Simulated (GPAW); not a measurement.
# NaI (honeycomb monolayer): G0W0 on several meshes in GPAW

Aim: the GW shift of NaI (honeycomb monolayer) against the k mesh.

Calculated with GPAW 26.7.0; LDA and many-body steps on it, plane waves.

## 1. Starting point

The cell holds 2 atoms: 1 Na and 1 I. Its edges and angles: a = 5.057 Å, b = 5.057 Å, c = 11.400 Å, α = 90.0°, β = 90.0°, γ = 120.0°. Vacuum lies along c.

Coordinates:

```xyz
2
Lattice="5.0573 0.0000 0.0000 -2.5287 4.3798 0.0000 0.0000 0.0000 11.4000" Properties=species:S:1:pos:R:3
Na    0.0000    2.9198    5.6905
I     2.5287    1.4599    5.7091
```

The structure was relaxed with LDA. The runs that relaxed it are not among those shown. Spin-orbit coupling is left out unless a step names it.

## 2. Empty states on the mesh, 6×6×1 mesh, 420 bands

This step: GPAW 26.7.0; DFT, LDA, plane waves, PAW.

The sums over transitions need many empty states on a uniform mesh; this step solves for them.

File run.py:

```python
import json
import numpy as np
from gpaw.mpi import world
from gpaw import GPAW

calc = GPAW('gs.gpw').fixed_density(kpts={'size': (6, 6, 1), 'gamma': True},
    parallel={'domain': 1, 'band': 1},
    txt='nscf.txt')
calc.diagonalize_full_hamiltonian(nbands=420)
calc.write('full.gpw', mode='all')
res = {}
kpts = calc.get_ibz_k_points()
res['kpts'] = kpts
res['eigenvalues'] = [calc.get_eigenvalues(kpt=k) for k in range(len(kpts))]
res['n_electrons'] = calc.get_number_of_electrons()

if world.rank == 0:
    with open('result.json', 'w') as f:
        json.dump(res, f, default=lambda x: x.tolist())
```

Launch:

```bash
$ mpirun -n 4 gpaw python run.py
```

Numbers of over 12 decimals in the logs are rounded to 6 here.

The log of the run:

```text
Diagonalizing LCAO Hamiltonian
Converting LCAO to pw mode
convergence criteria:
- Maximum integral of absolute [eigenst]ate change: 4e-08 eV^2 / valence electron
maximum number of iterations: 100

SCF iterations
|iter     |     time |      energy | eigst |  dens |
|iter:   1|  |             | +0.61 |       |
|iter:   2|  |             | -0.17 |       |
|iter:   3|  |             | -1.06 |       |
[...]
|iter:   7|  |             | -6.08 |       |
|iter:   8|  |             | -7.18 |       |
|iter:   9|  |             | -7.62c|       |
SCF steps: 9
  __  _  _
 | _ |_)|_||  |
 |__||  | ||/\| - 26.7.0

Input parameters:
  mode=PW(ecut=450.000000),
  convergence={'density': 1e-06, 'bands': -3},
  gpts=array([25, 25, 56]),
  kpts=MonkhorstPack(size=(6, 6, 1), gamma=True),
  maxiter=100,
  nbands=14,
  occupations=Occupations(name='fermi-dirac', width=0.001, fixmagmom=False),
  parallel={'domain': 1, 'band': 1},
  xc=XC(name='LDA')
Matrix size: 5505x5505
# Writing to full.gpw (mode='all')
  [... matrices ...]

timing:  # [seconds]
  Total: 272.001  # ━━━━━━━━━━━━━━━━━━━━━━━━━━━━━━━━━━━━━━━━━━━━━━━━━━━━━━━━━
```

Elapsed: 4.6 min, on 4 MPI ranks of Arm Neoverse V1, shared host; peak memory 9.5 GiB.

Numbers from this step:

```
gap                                                           : 4.068 eV
k of the valence top                                          : 0.3333, 0.3333, 0
k of the conduction bottom                                    : 0, 0, 0
least direct gap                                              : 4.241 eV
k points computed                                             : 7
lowest point of the top converged band, above the valence top : 82.6455 eV
```

On this mesh the gap is 4.068 eV.

## 3. 6×6×1

Now the one-shot GW correction: screening in the RPA, then the self-energy of the levels asked for.

This step: G0W0 on LDA, plane waves, PAW.

File run.py:

```python
import json
import numpy as np
from gpaw.mpi import world
from gpaw.response.g0w0 import G0W0

gw = G0W0('full.gpw',
    filename='gw',
    kpts=[0, 4],
    bands=(5, 9),
    ecut=48,
    nbands=190,
    truncation='2D',
    integrate_gamma='sphere',
    q0_correction=True,
    frequencies={'type': 'nonlinear', 'domega0': 0.15, 'omega2': 15.0},
    eta=0.1,
    nblocksmax=True)
gw.calculate()
res = {mode: {k: v for k, v in r.items() if k != 'sigma_eskwn'}
       for mode, r in gw.all_results.items()}

if world.rank == 0:
    with open('result.json', 'w') as f:
        json.dump(res, f, default=lambda x: x.tolist())
```

Launch:

```bash
$ mpirun -n 4 gpaw python run.py
```

The log of the run:

```text
Using integrator: PointIntegrator
NonLinearFrequencyDescriptor(from 0.000 to 75.270 eV, 164 points)
Nonperiodic BCs:  [False False  True]
Using integrator: PointIntegrator
NonLinearFrequencyDescriptor(from 0.000 to 75.270 eV, 164 points)
Nonperiodic BCs:  [False False  True]
Applying analytical 2D correction to W:
    Evaluating Gamma point contribution to W on a 15x15x1 grid
  ___  _ _ _
 |   || | | |
 | | || | | |
 |__ ||_____|
 |___|

BZ k-points: Symmetries present (total): 6

  [... matrices ...]
36 k-points: 6 x 6 x 1 Monkhorst-Pack grid + [1/12,1/12,0.000000]
7 k-points in the irreducible part of the Brillouin zone
       k-points in crystal coordinates                weights
   0:     0.00000000    0.00000000    0.00000000          1/36
   1:     0.16666667    0.00000000    0.00000000          6/36
   2:     0.33333333   -0.16666667    0.00000000          6/36
   3:     0.33333333    0.00000000    0.00000000          6/36
   4:     0.33333333    0.33333333    0.00000000          2/36
   5:     0.50000000    0.33333333    0.00000000         12/36
   6:     0.50000000    0.50000000    0.00000000          3/36

Distributing spins, k-points and bands (1 x 2 x 4) over 1 process
Number of blocks: 4

Quasi particle states:
k-points (IBZ indices): [0, 4]
Band range: (5, 9)
  [... matrices ...]
Computational parameters:
Plane wave cut-off: 48 eV
Number of bands: 190
Coulomb cutoff: 2D
Broadening: 0.1 eV

fxc modes: GW
Kernel: RPA
Using full-frequency real axis integration
Summing all q:

Calculating screened Coulomb potential
2D Coulomb truncation
NonLinearFrequencyDescriptor(from 0.000 to 75.270 eV, 164 points)
Removing empty qpoint cache files...

Calculating chi0 body with:
    Ground state adapter containing:
    Number of spins: 1
    Number of kpoints: 36
    Number of irreducible kpoints: 7
    Number of completely occupied states: 7
    Number of partially occupied states: 7
    Occupied states memory: 3.738403 M / cpu

    Linear response parametrization:
    q_c: [1.3877787807814457e-17, 1.3877787807814457e-17, 0.0]
    Number of frequency points: 164
    Planewave cutoff: 48.0
    Number of bands: 190
    Number of planewaves: 175
    Broadening (eta): 0.1
    comm.size: 4
    kncomm.size: 1
    blockcomm.size: 4

    Memory estimate of potentially large arrays:
        chi0_wGG: 19.159317 M / cpu
Integrating chi0 body.

Symmetries of q_c:
    Direct symmetries (Uq -> q): 6
    Indirect symmetries (TUq -> q): 6
In total 12 allowed symmetries.

  [... matrices ...]
7 groups of equivalent kpoints. 80.555556% reduction.

Integral kind: spectral function
Integrating chi0 head and wings.

Symmetries of q_c:
    Direct symmetries (Uq -> q): 6
    Indirect symmetries (TUq -> q): 6
In total 12 allowed symmetries.

  [... matrices ...]
7 groups of equivalent kpoints. 80.555556% reduction.

Integral kind: spectral function wings

Calculating chi0 body with:
    Ground state adapter containing:
    Number of spins: 1
    Number of kpoints: 36
    Number of irreducible kpoints: 7
    Number of completely occupied states: 7
    Number of partially occupied states: 7
[... the further q-points ...]

Results:
f:      Occupation numbers
eps:     KS-eigenvalues [eV]
vxc:     KS vxc [eV]
exx:     Exact exchange [eV]
sigma:   Self-energies [eV]
dsigma:  Self-energy derivatives
Z:       Renormalization factors
qp:      QP-energies [eV]

k-point 0 (0): (0.000, 0.000, 0.000)                GW
band       f     eps     vxc     exx   sigma  dsigma       Z      qp
                                                                   GW
   5   1.000  -4.793 -14.250 -17.217   0.922  -0.198   0.835  -6.500
   6   1.000  -4.793 -14.250 -17.217   0.922  -0.198   0.835  -6.501
   7   0.000  -0.552  -6.371  -3.037  -1.619  -0.131   0.885   0.965
   8   0.000   1.549  -2.774  -1.092  -0.904  -0.081   0.925   2.269

k-point 1 (4): (0.333, 0.333, 0.000)                GW
band       f     eps     vxc     exx   sigma  dsigma       Z      qp
                                                                   GW
   5   1.000  -5.385 -13.089 -16.316   0.953  -0.199   0.834  -7.282
   6   1.000  -4.620 -13.456 -16.638   0.926  -0.198   0.835  -6.504
   7   0.000   1.805  -5.185  -2.006  -1.594  -0.147   0.872   3.188
   8   0.000   2.140  -7.596  -3.880  -1.734  -0.156   0.865   3.855
```

Elapsed: 74 s, on 4 MPI ranks; peak memory 1.6 GiB.

This step gave:

- G0W0 gap on the points computed: 7.465 eV
- least direct G0W0 gap on the computed points: 7.465 eV
- Z at the valence top: 0.8348
- Z at the conduction bottom: 0.8845
- starting gap on the mesh: 4.068 eV
- k of the valence top: 0, 0, 0
- k of the conduction bottom: 0, 0, 0

The gap on the mesh goes from 4.07 eV to 7.47 eV, a correction of +3.40 eV.

## 4. Empty states on the mesh, 3×3×1 mesh, 200 bands

This step: DFT, LDA, plane waves, PAW.

File run.py:

```python
import json
import numpy as np
from gpaw.mpi import world
from gpaw import GPAW

calc = GPAW('gs.gpw').fixed_density(kpts={'size': (3, 3, 1), 'gamma': True},
    nbands=233,
    convergence={'bands': 200},
    txt='nscf.txt')
calc.write('full.gpw', mode='all')
res = {}
kpts = calc.get_ibz_k_points()
res['kpts'] = kpts
res['eigenvalues'] = [calc.get_eigenvalues(kpt=k) for k in range(len(kpts))]
res['n_electrons'] = calc.get_number_of_electrons()

if world.rank == 0:
    with open('result.json', 'w') as f:
        json.dump(res, f, default=lambda x: x.tolist())
```

Launch:

```bash
$ mpirun -n 4 gpaw python run.py
```

The log of the run:

```text
Diagonalizing LCAO Hamiltonian
Converting LCAO to pw mode
convergence criteria:
- Maximum integral of absolute [eigenst]ate change: 4e-08 eV^2 / valence electron
maximum number of iterations: 100

SCF iterations
|iter     |     time |      energy | eigst |  dens |
|iter:   1|  |             | +4.57 |       |
|iter:   2|  |             | +3.33 |       |
|iter:   3|  |             | +2.22 |       |
[...]
|iter:  15|  |             | -6.81 |       |
|iter:  16|  |             | -7.21 |       |
|iter:  17|  |             | -7.45c|       |
SCF steps: 17
  __  _  _
 | _ |_)|_||  |
 |__||  | ||/\| - 26.7.0

Input parameters:
  mode=PW(ecut=450.000000),
  convergence={'bands': 200},
  gpts=array([25, 25, 56]),
  kpts=MonkhorstPack(size=(3, 3, 1), gamma=True),
  maxiter=100,
  nbands=233,
  occupations=Occupations(name='fermi-dirac', width=0.001, fixmagmom=False),
  parallel={},
  xc=XC(name='LDA')
# Writing to full.gpw (mode='all')
  [... matrices ...]

timing:  # [seconds]
  Total: 0.075  # ━━━━━━━━━━━━━━━━━━━━━━━━━━━━━━━━━━━━━━━━━━━━━━━━━━━━━━━━━━━
```

Elapsed: 41 s, on 4 MPI ranks; peak memory 0.8 GiB.

This step gave:

| Property | Result |
| --- | --- |
| gap | 4.068 eV |
| k of the valence top | 0.3333, 0.3333, 0 |
| k of the conduction bottom | 0, 0, 0 |
| least direct gap | 4.241 eV |
| k points computed | 3 |
| lowest point of the top converged band, above the valence top | 50.7664 eV |

On this mesh the gap is 4.068 eV.

## 5. 3×3×1

This step: G0W0 on LDA, plane waves, PAW.

File run.py:

```python
import json
import numpy as np
from gpaw.mpi import world
from gpaw.response.g0w0 import G0W0

gw = G0W0('full.gpw',
    filename='gw',
    kpts=[0, 2],
    bands=(5, 9),
    ecut=48,
    nbands=190,
    truncation='2D',
    integrate_gamma='sphere',
    q0_correction=True,
    frequencies={'type': 'nonlinear', 'domega0': 0.15, 'omega2': 15.0},
    eta=0.1,
    nblocksmax=True)
gw.calculate()
res = {mode: {k: v for k, v in r.items() if k != 'sigma_eskwn'}
       for mode, r in gw.all_results.items()}

if world.rank == 0:
    with open('result.json', 'w') as f:
        json.dump(res, f, default=lambda x: x.tolist())
```

Launch:

```bash
$ mpirun -n 4 gpaw python run.py
```

The log of the run:

```text
Using integrator: PointIntegrator
NonLinearFrequencyDescriptor(from 0.000 to 75.270 eV, 164 points)
Nonperiodic BCs:  [False False  True]
Using integrator: PointIntegrator
NonLinearFrequencyDescriptor(from 0.000 to 75.270 eV, 164 points)
Nonperiodic BCs:  [False False  True]
Applying analytical 2D correction to W:
    Evaluating Gamma point contribution to W on a 29x29x1 grid
  ___  _ _ _
 |   || | | |
 | | || | | |
 |__ ||_____|
 |___|

BZ k-points: Symmetries present (total): 6

  [... matrices ...]
9 k-points: 3 x 3 x 1 Monkhorst-Pack grid
3 k-points in the irreducible part of the Brillouin zone
       k-points in crystal coordinates                weights
   0:     0.00000000    0.00000000    0.00000000          1/9
   1:     0.33333333    0.00000000    0.00000000          6/9
   2:     0.33333333    0.33333333    0.00000000          2/9

Distributing spins, k-points and bands (1 x 2 x 4) over 1 process
Number of blocks: 4

Quasi particle states:
k-points (IBZ indices): [0, 2]
Band range: (5, 9)
  [... matrices ...]
Computational parameters:
Plane wave cut-off: 48 eV
Number of bands: 190
Coulomb cutoff: 2D
Broadening: 0.1 eV

fxc modes: GW
Kernel: RPA
Using full-frequency real axis integration
Summing all q:

Calculating screened Coulomb potential
2D Coulomb truncation
NonLinearFrequencyDescriptor(from 0.000 to 75.270 eV, 164 points)
Removing empty qpoint cache files...

Calculating chi0 body with:
    Ground state adapter containing:
    Number of spins: 1
    Number of kpoints: 9
    Number of irreducible kpoints: 3
    Number of completely occupied states: 7
    Number of partially occupied states: 7
    Occupied states memory: 3.738403 M / cpu

    Linear response parametrization:
    q_c: [0.0, 0.0, 0.0]
    Number of frequency points: 164
    Planewave cutoff: 48.0
    Number of bands: 190
    Number of planewaves: 175
    Broadening (eta): 0.1
    comm.size: 4
    kncomm.size: 1
    blockcomm.size: 4

    Memory estimate of potentially large arrays:
        chi0_wGG: 19.159317 M / cpu
Integrating chi0 body.

Symmetries of q_c:
    Direct symmetries (Uq -> q): 6
    Indirect symmetries (TUq -> q): 6
In total 12 allowed symmetries.

  [... matrices ...]
3 groups of equivalent kpoints. 66.666667% reduction.

Integral kind: spectral function
Integrating chi0 head and wings.

Symmetries of q_c:
    Direct symmetries (Uq -> q): 6
    Indirect symmetries (TUq -> q): 6
In total 12 allowed symmetries.

  [... matrices ...]
3 groups of equivalent kpoints. 66.666667% reduction.

Integral kind: spectral function wings

Calculating chi0 body with:
    Ground state adapter containing:
    Number of spins: 1
    Number of kpoints: 9
    Number of irreducible kpoints: 3
    Number of completely occupied states: 7
    Number of partially occupied states: 7
[... the further q-points ...]

Results:
f:      Occupation numbers
eps:     KS-eigenvalues [eV]
vxc:     KS vxc [eV]
exx:     Exact exchange [eV]
sigma:   Self-energies [eV]
dsigma:  Self-energy derivatives
Z:       Renormalization factors
qp:      QP-energies [eV]

k-point 0 (0): (0.000, 0.000, 0.000)                GW
band       f     eps     vxc     exx   sigma  dsigma       Z      qp
                                                                   GW
   5   1.000  -4.793 -14.250 -17.250   0.918  -0.228   0.814  -6.488
   6   1.000  -4.793 -14.250 -17.250   0.916  -0.228   0.814  -6.490
   7   0.000  -0.552  -6.371  -3.001  -1.667  -0.147   0.872   0.933
[...]
k-point 1 (2): (0.333, 0.333, 0.000)                GW
band       f     eps     vxc     exx   sigma  dsigma       Z      qp
                                                                   GW
[...]
7   0.000   1.805  -5.185  -2.005  -1.633  -0.140   0.877   3.163
   8   0.000   2.140  -7.596  -3.885  -1.755  -0.163   0.860   3.822
```

The job ended after 22 s (4 MPI ranks; peak memory 1.7 GiB).

This step gave:

| Item | Value |
| --- | --- |
| G0W0 gap on the points computed | 7.388 eV |
| least direct G0W0 gap on the computed points | 7.421 eV |
| Z at the valence top | 0.8030 |
| Z at the conduction bottom | 0.8722 |
| starting gap on the mesh | 4.068 eV |
| k of the valence top | 0.3333, 0.3333, 0 |
| k of the conduction bottom | 0, 0, 0 |

Against G0W0 in GPAW (6×6×1 mesh, 190 bands, screening to 48 eV, full frequency, Hilbert transform), the gap moves by −0.077 eV.

## 6. The runs together

Times are wall times on 4 MPI ranks of Arm Neoverse V1, shared host, good to a factor of about two.

| run | mesh | bands | screening cutoff (eV) | DFT gap (eV) | gap on the mesh (eV) | direct (eV) | time |
| --- | --- | --- | --- | --- | --- | --- | --- |
| 6×6×1 | 6×6×1 | 190 | 48 | 4.068 | 7.465 | 7.465 | 74 s |
| 3×3×1 | 3×3×1 | 190 | 48 | 4.068 | 7.388 | 7.421 | 22 s |

## 7. Summary of results

| Property | Result |
| --- | --- |
| 6×6×1 | 7.465 eV |
| 3×3×1 | 7.388 eV |
| known limits | not at the basis limit; no spin-orbit coupling |

3×3×1: −0.077 eV against 6×6×1. Bands and cutoff are finite, so the gap is not at the basis limit. The miss can reach some tenths of an eV and take either sign; the mesh is an error of its own. These stock PAW sets were not made for GW; the filled d or f shell of I lies in the frozen core, which bears on start and correction. In the G0W0 runs levels were corrected at 2 k points alone, so a gap called «on the mesh» is the least over those, and an edge elsewhere would be missed. The many-body steps are scalar-relativistic: spin-orbit coupling is not in them.

[Paths, hosts, dates, memory and timing lines, banners, echoed tables and standing remarks are left out of the program output.]

[Logs are printed without paths, hosts, clocks, repeated set-up lines and the standing remarks that a program may print on its own settings, such as how far it seeks lower states.]

[Runs of the session that timed out or met a known fault of the program may be left out.]

[Hosts, paths, dates, database ids (printed as entryN), source tags and the programs' standing remarks are cut or masked in the printed files.]
